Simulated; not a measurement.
# Random alloy of the zinc-blende GaAs-AlAs line, x = 0.5 (64 atoms), relaxed: mesh and functional compared

Which bonds does the relaxation leave, and how do the Kohn-Sham gap, forces and pressure change with k-mesh and functional?

Calculated with an electronic-structure code: Kohn-Sham DFT, PBE, PAW (set soft_2), plane waves; cutoff 420 eV, Γ point, fermi-dirac smearing of 0.025 eV.

**The cell**

The cell holds 64 atoms: 16 Al, 32 As and 16 Ga. Its edges and angles: a = 11.480 Å, b = 11.480 Å, c = 11.480 Å, α = 90.0°, β = 90.0°, γ = 90.0°. It derives from GaAs (zinc-blende GaAs-AlAs) and AlAs, repeated 2×2×2. Zinc-blende GaAs-AlAs: 64 atoms, 16 of 32 Ga sites given to Al at random, cell and internal coordinates interpolated linearly between the end members (Vegard's rule); not relaxed, displaced by a Gaussian of 0.02 Å. Lattice constants are starting values near those of PBE.

Cell and atoms were relaxed with PBE. The walk converged after 3 steps by the program's count, with a largest force component of 0.00866 eV/Å; it began at an r.m.s. force component of 0.22 eV/Å. The edges went from 11.480, 11.480, 11.480 to 11.485, 11.485, 11.486 Å, and the volume from 23.640 to 23.671 Å³ an atom (+0.1 %).

The input of the reference single point:

```yaml
crystal:
  lattice:
    - [11.48486, 0.00027, 0.00032]
    - [0.00027, 11.48485, 0.00027]
    - [0.00032, 0.00027, 11.48562]
  atoms:
    - { symbol: Al, position: [0.99989, 2.0e-05, 0.99983] }
    - { symbol: As, position: [0.12468, 0.12474, 0.12464] }
    - { symbol: Ga, position: [0.00019, 0.2502, 0.25018] }
    - { symbol: As, position: [0.1255, 0.37549, 0.37466] }
    [... 58 atom lines left out ...]
    - { symbol: Al, position: [0.7499, 0.75051, 0.50043] }
    - { symbol: As, position: [0.87504, 0.87505, 0.62513] }
kpoints:
  mp_grid: { grid: [1, 1, 1] }
hamiltonian:
  xc: pbe
scf:
  occupations: { method: fermi_dirac, width: 0.025 }
output:
  forces: true
  stress: true
  populations: true
  dos:
    method: { smearing: { sigma: 0.08 } }
    de: 0.05
    projected: { site_lists: { Al: [Al], As: [As], Ga: [Ga] } }
  eigenvalues: true
  write_density: true
  write_potential: true
  volumetric_format: npy
```

**Bonds after relaxation**

Bonds by pair of elements; cutoffs follow the first minimum of g(r), held within bounds set by covalent radii, and pairs that aren't listed don't count as bonded:

```tsv
pair A-B	cutoff (Å)	bonds	mean length (Å)	spread (Å)	shortest (Å)	B about A	A about B
As-Al	2.88	64	2.48	0.001	2.48	2	4
As-Ga	2.88	64	2.49	0.002	2.49	2	4
```

How many atoms have how many bonded neighbours:

```tsv
element	mean	4
Al	4	16
As	4	32
Ga	4	16
```

**Levels of theory**

Single points at the relaxed geometry:

| functional | k-mesh | Kohn-Sham gap (eV) | pressure (GPa) | r.m.s. force component (eV/Å) | SCF cycles | time |
| --- | --- | --- | --- | --- | --- | --- |
| PBE | 1×1×1 | 0.864 | -0.03 | 0.002 | 8 | 96 s |
| PBE | 2×2×2 | 0.876 | -0.20 | 0.004 | 9 | 11 min |
| HSE06 | 1×1×1 | 1.763 | -1.95 | 0.015 | 23 | 21 min |
| r2SCAN | 1×1×1 | 1.368 | -2.32 | 0.021 | 9 | 3.1 min |
| PBEsol | 1×1×1 | 0.785 | -2.40 | 0.030 | 8 | 84 s |

The gap is that between the highest filled and lowest empty Kohn-Sham level on the run's k-points. Cutoffs: 420 eV for PBE, HSE06 and PBEsol; 500 eV for r2SCAN. Times come from shared hosts and are rough.

**Findings**

The Kohn-Sham gap is 0.86 eV with PBE on the 1×1×1 mesh and 0.88 eV on 2×2×2. On the 1×1×1 mesh HSE06 changes the gap by +0.90 eV against PBE. Carrying that shift over to the 2×2×2 mesh gives 0.88 + 0.90 = 1.78 eV, an estimate that takes the shift to be alike at all k-points. On the reference's mesh the gap changes with r2SCAN by +0.50 eV and PBEsol by -0.08 eV. Against the reference the pressure changes with HSE06 by -1.9 GPa, r2SCAN by -2.3 GPa and PBEsol by -2.4 GPa; a negative change means a smaller volume than PBE would take. The denser mesh moves the energy by -75.9 meV/atom and the pressure by -0.17 GPa, so the reference mesh, on which the relaxation ran, isn't converged.

Limits: All single points share the geometry relaxed with PBE. One random arrangement of the atoms on their sites. In some runs the program notes that it cut back its work space to fit the memory limit, the exchange threshold is loose for the stress and the SCF threshold is loose for the stress. Spin–orbit coupling is left out; it splits the top valence bands of compounds with Ge, As, Se, Sb or Te and narrows their gaps.

Measured cost of this study's runs, whether or not they are used above (AlGaAs2, 64 atoms), all on 4 threads of Intel Xeon at 2.50GHz (Skylake/Cascade Lake), shared host:

| run | level | k-mesh | cutoff | wall time |
| --- | --- | --- | --- | --- |
| SCF | PBE | 1×1×1 | 420 eV | 43 s |
| cell relaxation | PBE | 1×1×1 | 420 eV | 3.3 min |
| SCF and DOS | PBE | 1×1×1 | 420 eV | 96 s |
| SCF and DOS | PBE | 2×2×2 | 420 eV | 11 min |
| SCF and DOS | HSE06 | 1×1×1 | 420 eV | 21 min |
| SCF and DOS | r2SCAN | 1×1×1 | 500 eV | 3.1 min |
| SCF and DOS | PBEsol | 1×1×1 | 420 eV | 84 s |

[Logs are printed without paths, hosts, clocks, repeated set-up lines and the standing remarks that a program may print on its own settings, such as how far it seeks lower states.]

[Hosts, paths, dates, database ids (printed as entryN), source tags and the programs' standing remarks are cut or masked in the printed files.]
